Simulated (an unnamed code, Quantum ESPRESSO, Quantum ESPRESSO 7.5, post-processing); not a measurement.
## C2 chain between two Pt chains: ballistic transmission

How well does the junction conduct in the ballistic limit? It is: C2 chain between two Pt chains.

Calculated with Quantum ESPRESSO 7.5; plane-wave DFT, PBE, GBRV ultrasoft pseudopotentials (cross-check by the unnamed code with PAW datasets).

This is a report of a sequence of runs, with most program output left out.

### 1. The starting structure

The cell holds 16 atoms: 14 Pt and 2 C. Cell: a = 7.500 Å, b = 7.500 Å, c = 36.061 Å, α = 90.0°, β = 90.0°, γ = 90.0°. Regions: left lead, 7 atoms (7 Pt); channel, 2 atoms (2 C); right lead, 7 atoms (7 Pt). Vacuum lies along a and b. The structure is stacked along c, and the current runs across the ab planes.

### 2. Self-consistent run

One periodic cell holds a stretch of lead, the junction and more lead; the atoms stay as built.

The input, scf.in:

```
&control
  prefix = 'scf'
  outdir = './out'
  pseudo_dir = './pseudo'
  calculation = 'scf'
  tprnfor = .true.
/
&system
  ibrav = 0
  nat = 16
  ntyp = 2
  ecutwfc = 34
  ecutrho = 170
  occupations = 'smearing'
  smearing = 'mv'
  degauss = 0.01
/
&electrons
  conv_thr = 1e-07
  mixing_beta = 0.25
  electron_maxstep = 120
  mixing_mode = 'local-TF'
/
ATOMIC_SPECIES
  Pt  195.0840  pt_pbe_v1.4.uspp.F.UPF
  C   12.0110  c_pbe_v1.2.uspp.F.UPF
CELL_PARAMETERS angstrom
  7.50000000000000 0.00000000000000 0.00000000000000
  0.00000000000000 7.50000000000000 0.00000000000000
  0.00000000000000 0.00000000000000 36.06140000000000
ATOMIC_POSITIONS crystal
  Pt  0.500000000000 0.500000000000 0.000000000000
  Pt  0.500000000000 0.500000000000 0.066553156561
  Pt  0.500000000000 0.500000000000 0.133106313122
  Pt  0.500000000000 0.500000000000 0.199659469682
  Pt  0.500000000000 0.500000000000 0.266212626243
  Pt  0.500000000000 0.500000000000 0.332765782804
  Pt  0.500000000000 0.500000000000 0.399318939365
  C   0.500000000000 0.500000000000 0.449669175351
  C   0.500000000000 0.500000000000 0.483777668088
  Pt  0.500000000000 0.500000000000 0.534127904075
  Pt  0.500000000000 0.500000000000 0.600681060635
  Pt  0.500000000000 0.500000000000 0.667234217196
  Pt  0.500000000000 0.500000000000 0.733787373757
  Pt  0.500000000000 0.500000000000 0.800340530318
  Pt  0.500000000000 0.500000000000 0.866893686878
  Pt  0.500000000000 0.500000000000 0.933446843439
K_POINTS automatic
  1 1 3 0 0 0
```

Launch:

```sh
> OMP_NUM_THREADS=1 mpirun -n 4 pw.x -nk 1 -in scf.in > scf.out
```

This step gave:

| Item | Value |
| --- | --- |
| free energy | -40405.2970 eV |
| Fermi energy | -3.189 eV |

The run needed 22 iterations to bring the estimated error under 1e-07 Ry; the largest force on any atom, held or free, is 4.80 eV/Å.

### 3. Transmission with pwcond.x

prefixt takes both regions from one run: the lead from 0 to bdl, the scattering region from bdl to bds (units of alat). ikind = 1 puts the same lead on both sides. The program's T_tot counts both spins in a run without spin; the tables below give T per spin.

The input, cond.in:

```
&inputcond
  outdir = './out'
  prefixt = 'scf'
  tran_file = 'cond.dat'
  bdl = 0.6400000000
  bds = 4.8081866667
  ikind = 1
  ewind = 4.0
  epsproj = 1e-05
  nz1 = 7
  energy0 = 2.0
  denergy = -0.1
/
1
  0.00000000 0.00000000 1.00000000
41
```

Launch:

```sh
> OMP_NUM_THREADS=1 mpirun -n 4 pwcond.x -in cond.in > cond.out
```

Numbers from this step:

| Item | Value |
| --- | --- |
| lead channels at the Fermi level, one spin | 4 |
| transmission at the Fermi level, one spin | 2.320 |
| conductance | 2.320 G₀ |

Per spin. Open channels against energy, zero at the Fermi level:

```csv
energy (eV),open channels
-2.00,3
-1.90,3
-1.80,3
-1.70,3
-1.60,4
-1.50,4
-1.40,6
-1.20,6
-1.10,6
-1.00,6
-0.90,6
-0.80,6
-0.70,6
-0.60,6
-0.50,5
-0.40,4
-0.30,4
-0.20,4
-0.10,4
0.00,4
0.10,4
0.20,4
0.30,3
0.40,3
0.50,3
0.60,3
0.70,3
0.80,1
0.90,1
1.00,1
1.10,1
1.20,1
1.40,1
1.50,1
1.60,1
1.70,1
1.80,1
1.90,1
2.00,1
```

Per spin. The transmission by energy, zero at the Fermi level:

| energy (eV) | transmission |
| --- | --- |
| -2.00 | 1.89 |
| -1.80 | 1.88 |
| -1.60 | 1.95 |
| -1.40 | 2.05 |
| -1.20 | 2.07 |
| -1.00 | 2.10 |
| -0.90 | 2.10 |
| -0.70 | 2.06 |
| -0.50 | 1.92 |
| -0.30 | 2.17 |
| -0.10 | 2.31 |
| 0.00 | 2.32 |
| 0.10 | 2.30 |
| 0.30 | 2.31 |
| 0.50 | 2.11 |
| 0.70 | 2.09 |
| 0.90 | 0.0794 |
| 1.00 | 0.0732 |
| 1.20 | 0.0648 |
| 1.40 | 0.0592 |
| 1.60 | 0.0550 |
| 1.80 | 0.0516 |
| 2.00 | 0.0487 |

The run is unpolarised; a magnetic state was not tried, may lie lower and would change T.

At no point does T exceed the number of channels.

### 4. Transmission with pwcond.x, with nz1 = 1

A sensitivity test on the input.

cond.w.in is the input of step 3 with these lines changed:

```diff
@@ -3,3 +3,3 @@
   prefixt = 'scf'
-  tran_file = 'cond.dat'
+  tran_file = 'cond.w.dat'
   bdl = 0.6400000000
@@ -9,3 +9,3 @@
   epsproj = 1e-05
-  nz1 = 7
+  nz1 = 1
   energy0 = 2.0
```

Launch:

```sh
> OMP_NUM_THREADS=1 mpirun -n 4 pwcond.x -in cond.w.in > cond.w.out
```

The changed values were drawn from a wide range, not chosen for quality; the comparison shows what they did here together.

Beside the run it was changed from:

```
                                  quantity  this run  unchanged run  difference
 transmission at the Fermi level, one spin     2.338          2.320       0.018
lead channels at the Fermi level, one spin         4              4           0
```

Over all energies T moves by up to 2.0, at 0.8 eV, where the two runs count unlike lead channels.

The physical values in this table move by up to 0.76 %.

### 5. Cross-check with the unnamed code

As a check, the same structure is run in the unnamed code.

Level of this step: plane-wave DFT, PBE, unnamed-code PAW (unnamed code).

The input, input.yaml:

```yaml
crystal:
  lattice:
    - [7.5, 0.0, 0.0]
    - [0.0, 7.5, 0.0]
    - [0.0, 0.0, 36.0614]
  atoms:
    - { symbol: Pt, position: [0.5, 0.5, 0.0] }
    - { symbol: Pt, position: [0.5, 0.5, 0.0665531566] }
    - { symbol: Pt, position: [0.5, 0.5, 0.1331063131] }
    - { symbol: Pt, position: [0.5, 0.5, 0.1996594697] }
    - { symbol: Pt, position: [0.5, 0.5, 0.2662126262] }
    - { symbol: Pt, position: [0.5, 0.5, 0.3327657828] }
    - { symbol: Pt, position: [0.5, 0.5, 0.3993189394] }
    - { symbol: C, position: [0.5, 0.5, 0.4496691754] }
    - { symbol: C, position: [0.5, 0.5, 0.4837776681] }
    - { symbol: Pt, position: [0.5, 0.5, 0.5341279041] }
    - { symbol: Pt, position: [0.5, 0.5, 0.6006810606] }
    - { symbol: Pt, position: [0.5, 0.5, 0.6672342172] }
    - { symbol: Pt, position: [0.5, 0.5, 0.7337873738] }
    - { symbol: Pt, position: [0.5, 0.5, 0.8003405303] }
    - { symbol: Pt, position: [0.5, 0.5, 0.8668936869] }
    - { symbol: Pt, position: [0.5, 0.5, 0.9334468434] }
kpoints:
  mp_grid: { grid: [1, 1, 4] }
hamiltonian:
  xc: pbe
scf:
  occupations: { method: fermi_dirac, width: 0.1 }
  convergence: { dr2_threshold: 1.0e-08 }
output:
  transmission:
    leads: [[0, 1]]
    e_range: [-2.0, 2.0]
    de: 0.05
    kmesh: [1, 1]
    reduced_basis: true
  write_potential: true
  write_density: true
  volumetric_format: npy
```

Launch:

```sh
> dft run input.yaml --threads 4 --pin off --max-ram 8192MiB --backend cpu --events-out ev --progress --plain --runs-dir out
```

It took 94 s on 4 threads; peak memory 4.1 GiB.

Numbers from this step:

* free energy: -175784.6008 eV
* energy at zero smearing: -175784.1787 eV
* smearing term TS: 0.8441 eV
* Fermi energy: -3.094 eV
* symmetry operations: 16
* transmission at the Fermi level, one spin: 2.270
* step of the lead's Hamiltonian over a period: 23.9 meV

Per spin. The transmission by energy, zero at the Fermi level:

energy (eV), transmission and a bar:
```
   -2.000       1.87 #########################
   -1.800       1.89 #########################
   -1.600       1.95 ##########################
   -1.400       2.02 ###########################
   -1.200       2.05 ###########################
   -1.000       2.08 ###########################
   -0.800       2.09 ###########################
   -0.600       2.09 ############################
   -0.400       2.15 ############################
   -0.200       2.24 ##############################
   -0.050       2.27 ##############################
    0.000       2.27 ##############################
    0.200       2.26 ##############################
    0.400       2.17 #############################
    0.600       2.10 ############################
    0.800       1.55 ####################
    1.000       0.08 
    1.200       0.07 
    1.400       0.06 
    1.600       0.06 
    1.800       0.05 
    2.000       0.05
```

Per spin. Open channels against energy, zero at the Fermi level:

| energy (eV) | open channels |
| --- | --- |
| -2.000 | 3 |
| -1.800 | 3 |
| -1.600 | 3 |
| -1.400 | 6 |
| -1.200 | 6 |
| -1.000 | 6 |
| -0.800 | 6 |
| -0.600 | 6 |
| -0.400 | 5 |
| -0.200 | 4 |
| 0.000 | 4 |
| 0.200 | 4 |
| 0.400 | 3 |
| 0.600 | 3 |
| 0.800 | 3 |
| 1.000 | 1 |
| 1.200 | 1 |
| 1.400 | 1 |
| 1.600 | 1 |
| 1.800 | 1 |
| 2.000 | 1 |

The unnamed code finds T = 2.27 against pwcond's 2.32.

### 6. All levels side by side

All levels:

| step | T at the Fermi level (per spin) | conductance (G0) | r.m.s. T(E) from the first | CPU time of the step (s) | peak memory (GiB) |
| --- | --- | --- | --- | --- | --- |
| unnamed code | 2.27 | - | 0 | 354.4 | 4.052 |
| pwcond | 2.32 | 2.32 | 0.2318 | - | - |
| pwcond, changed setting | 2.338 | 2.338 | 0.3166 | - | - |

Per spin. Table of transmission by energy, zero at the Fermi level:

```csv
energy (eV),unnamed code,pwcond,"pwcond, changed setting"
-2.00,1.87,1.89,1.37
-1.90,1.88,1.88,1.94
-1.70,1.91,1.91,1.93
-1.60,1.95,1.95,1.96
-1.40,2.02,2.05,2.06
-1.30,2.03,2.06,2.07
-1.20,2.05,2.07,2.10
-1.00,2.08,2.10,1.93
-0.90,2.09,2.10,2.15
-0.80,2.09,2.08,2.13
-0.60,2.09,2.05,2.09
-0.50,2.11,1.92,2.15
-0.30,2.20,2.17,2.16
-0.20,2.24,2.25,2.24
-0.10,2.27,2.31,2.31
0.00,2.27,2.32,2.34
0.10,2.25,2.30,2.31
0.20,2.26,2.27,2.29
0.30,2.27,2.31,2.26
0.50,2.12,2.11,2.16
0.60,2.10,2.10,2.12
0.80,1.55,0.0877,2.08
0.90,0.0815,0.0794,1.96
1.00,0.0750,0.0732,0.0851
1.20,0.0660,0.0648,0.0756
1.30,0.0627,0.0618,0.0722
1.40,0.0600,0.0592,0.0692
1.60,0.0556,0.0550,0.0644
1.70,0.0538,0.0532,0.0623
1.90,0.0507,0.0501,0.0587
2.00,0.0493,0.0487,0.0570
```

### 7. A check by hand

G = 2.32 × 77.48 µS = 180 µS a cell, a resistance of 5.56 kΩ.

### 8. Summary of results

```yaml
conductance_from_t_at_the_fermi_level_a_cell: 2.32 G₀
lead_channels_per_spin: 4.00
the_same_conductance_by_dft: 2.27 G₀
```

What this shows: The junction conducts 2.32 G₀ a cell at the Fermi level (PBE, GBRV ultrasoft). At the Fermi level the junction passes 58 % of what the leads offer. At the Fermi level pwcond and the unnamed code differ by 2.2 %, a close match. Over -2 to 2 eV, T lies between 0.049 and 2.3 per spin. The geometry is as built, not relaxed, and the leads are short. The chain ran without spin polarisation; chains of d metals can be magnetic. Spin-orbit coupling is left out; depending on the atoms that carry the levels of interest, it can split and shift them by tenths of an eV to an eV or more.

[Logs are printed without paths, hosts, clocks, repeated set-up lines and the standing remarks that a program may print on its own settings, such as how far it seeks lower states.]

[Hosts, paths, dates, database ids (printed as entryN), source tags and the programs' standing remarks are cut or masked in the printed files.]

[Maps of the electrostatic potential energy from the unnamed code leave out the sawtooth potential of an applied field or a dipole correction, so their vacuum need not be flat; planar profiles and work functions include it.]
